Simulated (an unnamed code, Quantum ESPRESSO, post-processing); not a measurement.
# Si chain with one bond drawn out by 0.6 Å: convergence of pwcond's basis, part 5 of 5

Wanted: accuracy against time for the layer-matching basis. The junction: Si chain with one bond drawn out by 0.6 Å.

Quantum ESPRESSO 7.5; plane-wave DFT, PBE, GBRV ultrasoft pseudopotentials; cross-check by the unnamed code with PAW datasets.

So far. Step 10 (Transmission with pwcond.x: ewind 1 Ry, epsproj 0.001 …): T at the Fermi level is 2.056 against 2.066 in the largest basis. Step 11 (The open system: ewind 1 Ry, epsproj 1e-05, nz1 7): T at the Fermi level is 2.066 against 2.066 in the largest basis.

## 12. The open system: ewind 0.5 Ry, epsproj 0.01, nz1 3

Level of this step: transmission by pwcond, lead and junction from one cell; plane-wave DFT, PBE, GBRV ultrasoft pseudopotentials (Quantum ESPRESSO).

Input file w0.5_p0.01_n3.in:

```
&inputcond
  outdir = './out'
  prefixt = 'scf'
  tran_file = 'w0.5_p0.01_n3.dat'
  bdl = 0.5866666667
  bds = 3.0133333333
  ikind = 1
  ewind = 0.5
  epsproj = 0.01
  nz1 = 3
  energy0 = 2.0
  denergy = -0.1
/
1
  0.00000000 0.00000000 1.00000000
41
```

Started as:

```
> OMP_NUM_THREADS=1 mpirun -n 4 pwcond.x -in w0.5_p0.01_n3.in > w0.5_p0.01_n3.out
```

Log:

```text
[banner, memory and clock lines left out]
Program PWCOND v.7.5 starts
[citation notice left out]

[...]
./out/scf.save/

[...]
negative rho (up, down):  4.633E-05 0.000E+00
     Reading collected, re-writing distributed wavefunctions

===== INPUT FILE containing all the regions =====

     GEOMETRY:

     lattice parameter (alat)  =      14.1729  a.u.
     the volume                =    8578.8202 (a.u.)^3
     the cross section         =     200.8724 (a.u.)^2
     l of the unit cell        =       3.0133 (alat)
[...]
T_tot    -0.30000      0.33321E+01
   T_tot    -0.40000      0.29883E+01
   T_tot    -0.50000      0.26321E+01
   T_tot    -0.60000      0.22646E+01
   T_tot    -0.70000      0.18674E+01
   T_tot    -0.80000      0.14029E+01
   T_tot    -0.90000      0.83394E+00
   T_tot    -1.00000      0.59227E+00
   T_tot    -1.10000      0.38228E+00
   T_tot    -1.20000      0.20010E+00
   T_tot    -1.30000      0.10688E-01
   T_tot    -1.40000      0.00000E+00
   T_tot    -1.50000      0.00000E+00
   T_tot    -1.60000      0.00000E+00
   T_tot    -1.70000      0.00000E+00
   T_tot    -1.80000      0.00000E+00
   T_tot    -1.90000      0.00000E+00
   T_tot    -2.00000      0.00000E+00

[...]
```

This step gave:

```
transmission at the Fermi level, one spin : 2.039
conductance                               : 2.039 G₀
```

Per spin. The open channels by energy, zero at the Fermi level:

energy (eV), open channels and a bar:
```
    -2.00       0.00 
    -1.90       0.00 
    -1.80       0.00 
    -1.70       0.00 
    -1.60       0.00 
    -1.50       0.00 
    -1.40       0.00 
    -1.20       2.00 ####################
    -1.10       2.00 ####################
    -1.00       2.00 ####################
    -0.90       2.00 ####################
    -0.80       3.00 ##############################
    -0.70       3.00 ##############################
    -0.60       3.00 ##############################
    -0.50       3.00 ##############################
    -0.40       3.00 ##############################
    -0.30       3.00 ##############################
    -0.20       3.00 ##############################
    -0.10       3.00 ##############################
     0.00       3.00 ##############################
     0.10       3.00 ##############################
     0.20       3.00 ##############################
     0.30       3.00 ##############################
     0.40       3.00 ##############################
     0.50       1.00 ##########
     0.60       3.00 ##############################
     0.70       3.00 ##############################
     0.80       3.00 ##############################
     0.90       3.00 ##############################
     1.00       3.00 ##############################
     1.10       3.00 ##############################
     1.20       3.00 ##############################
     1.40       3.00 ##############################
     1.50       3.00 ##############################
     1.60       3.00 ##############################
     1.70       3.00 ##############################
     1.80       3.00 ##############################
     1.90       3.00 ##############################
     2.00       3.00 ##############################
```

Per spin. Transmission against energy, zero at the Fermi level:

```
energy (eV)  transmission
      -2.00             0
      -1.80             0
      -1.60             0
      -1.40             0
      -1.20         0.100
      -1.00         0.296
      -0.90         0.417
      -0.70         0.934
      -0.50          1.32
      -0.30          1.67
      -0.10          1.95
       0.00          2.04
       0.10          2.08
       0.20          2.09
       0.30          2.06
       0.50         0.601
       0.70          1.85
       0.90          1.81
       1.00          1.80
       1.20          1.81
       1.40          1.84
       1.60          1.88
       1.80          1.92
       2.00          1.95
```

T at the Fermi level is 2.039 against 2.066 in the largest basis.

## 13. All levels side by side

All levels:

```
                          step  T at the Fermi level, per spin  r.m.s. T(E) from the first  CPU time of the step (s)  peak memory (GiB)
ewind 6, epsproj 1e-07, nz1 11                           2.066                           0                         -                  -
                       unnamed                           1.923                     0.07688                     97.01              1.232
 ewind 4, epsproj 1e-05, nz1 7                           2.066                     6.32e-4                         -                  -
 ewind 4, epsproj 1e-05, nz1 3                           2.067                     2.29e-4                         -                  -
 ewind 4, epsproj 1e-05, nz1 1                           2.073                     0.01036                         -                  -
 ewind 4, epsproj 0.001, nz1 7                           2.061                    0.009834                         -                  -
 ewind 2, epsproj 1e-05, nz1 7                           2.066                    0.001341                         -                  -
 ewind 1, epsproj 0.001, nz1 5                           2.056                      0.0185                         -                  -
 ewind 1, epsproj 1e-05, nz1 7                           2.066                     8.85e-4                         -                  -
ewind 0.5, epsproj 0.01, nz1 3                           2.039                      0.1935                         -                  -
```

Ewind / epsproj / nz1: the largest basis, the customary one, the two farthest from the largest, and the second code. Transmission against energy, zero at the Fermi level:

```
energy (eV)  6 / 1e-07 / 11  unnamed  4 / 1e-05 / 7  1 / 0.001 / 5  0.5 / 0.01 / 3
      -2.00               0       0              0              0               0
      -1.80               0       0              0              0               0
      -1.70               0       0              0              0               0
      -1.50               0       0              0              0               0
      -1.40               0  7.9e-4              0              0               0
      -1.20           0.125   0.152          0.125          0.122           0.100
      -1.00           0.332   0.416          0.331          0.328           0.296
      -0.90           0.528   0.674          0.526          0.452           0.417
      -0.70            1.01    1.10           1.01          0.973           0.934
      -0.60            1.20    1.30           1.20           1.17            1.13
      -0.40            1.56    1.65           1.56           1.54            1.49
      -0.20            1.87    1.86           1.87           1.86            1.82
      -0.10            1.99    1.91           1.99           1.98            1.95
       0.00            2.07    1.92           2.07           2.06            2.04
       0.10            2.10    1.92           2.10           2.09            2.08
       0.20            2.09    1.91           2.09           2.09            2.09
       0.40            2.03    1.87           2.03           2.03            2.03
       0.60            1.88    1.83           1.88           1.88            1.87
       0.70            1.85    1.83           1.85           1.85            1.85
       0.90            1.82    1.82           1.82           1.81            1.81
       1.00            1.81    1.83           1.81           1.81            1.80
       1.20            1.82    1.85           1.82           1.82            1.81
       1.40            1.86    1.88           1.86           1.85            1.84
       1.50            1.88    1.89           1.88           1.87            1.86
       1.70            1.92    1.92           1.92           1.91            1.90
       1.80            1.93    1.94           1.93           1.93            1.92
       2.00            1.96    1.97           1.96           1.96            1.95
```

## 14. Outcome

* transmission at the Fermi level, largest basis: 2.07
* cheapest basis, among runs without a fault, whose r.m.s. error is under 2 % of that T: ewind 1, epsproj 0.001, nz1 5
* transmission at the Fermi level by the unnamed code: 1.92

The largest basis gives T = 2.07 at the Fermi level; ewind 1, epsproj 0.001, nz1 5 keeps the r.m.s. error of the curve under 2 % of that value at the least cost among the runs without a fault. The farthest setting is ewind 0.5, epsproj 0.01, nz1 3, 0.19 away in r.m.s. transmission. The geometry is as built and the leads are short. Times come from a shared host.

[Logs are printed without paths, hosts, clocks, repeated set-up lines and the standing remarks that a program may print on its own settings, such as how far it seeks lower states.]

[Hosts, paths, dates, database ids (printed as entryN), source tags and the programs' standing remarks are cut or masked in the printed files.]

[Maps of the electrostatic potential energy from the unnamed code leave out the sawtooth potential of an applied field or a dipole correction, so their vacuum need not be flat; planar profiles and work functions include it.]
